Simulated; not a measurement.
Computed results, one entry a study.

```json
{"subject": "Honeycomb GaN monolayer in a perpendicular field", "lattice_ang": [[3.2066, -0.0, 0.0], [-1.6033, 2.777, -0.0], [0.0, 0.0, 18.0]], "atoms": [["N", 0.6667, 0.3333, 0.5], ["Ga", 0.3333, 0.6667, 0.5]], "method": "plane-wave DFT, PBE-D3(BJ), built-in PAW (set soft_1); PAW set soft_1 (and 1 further level or step)", "program": "unnamed code", "settings_of_one_run": "cutoff 420 eV, 18×18×1 k-mesh, smearing width 0.02585 eV, 1 layers, stack honeycomb GaN monolayer, PAW set soft 1", "cost": "4 runs, 26 s in all on 2 threads of Intel Xeon Platinum 8488C (Sapphire Rapids), shared host (the runs of this entry)", "notes": "The program’s warnings: xc potential rough in thin density. Semilocal functionals give gaps that are too small, and excitons are not included. Spin-orbit coupling is left out.", "results": {"gap_without_field": "2.19 eV", "ionisation_energy_upper_face": "5.29 eV", "electron_affinity_upper_face": "3.11 eV", "equivalent_conductor_thickness_atoms_held": "2.58 Å"}}
```

[Logs are printed without paths, hosts, clocks, repeated set-up lines and the standing remarks that a program may print on its own settings, such as how far it seeks lower states.]

[Hosts, paths, dates, database ids (printed as entryN), source tags and the programs' standing remarks are cut or masked in the printed files.]

[Maps of the electrostatic potential energy from the program leave out the sawtooth potential of an applied field or a dipole correction, so their vacuum need not be flat; planar profiles and work functions include it.]
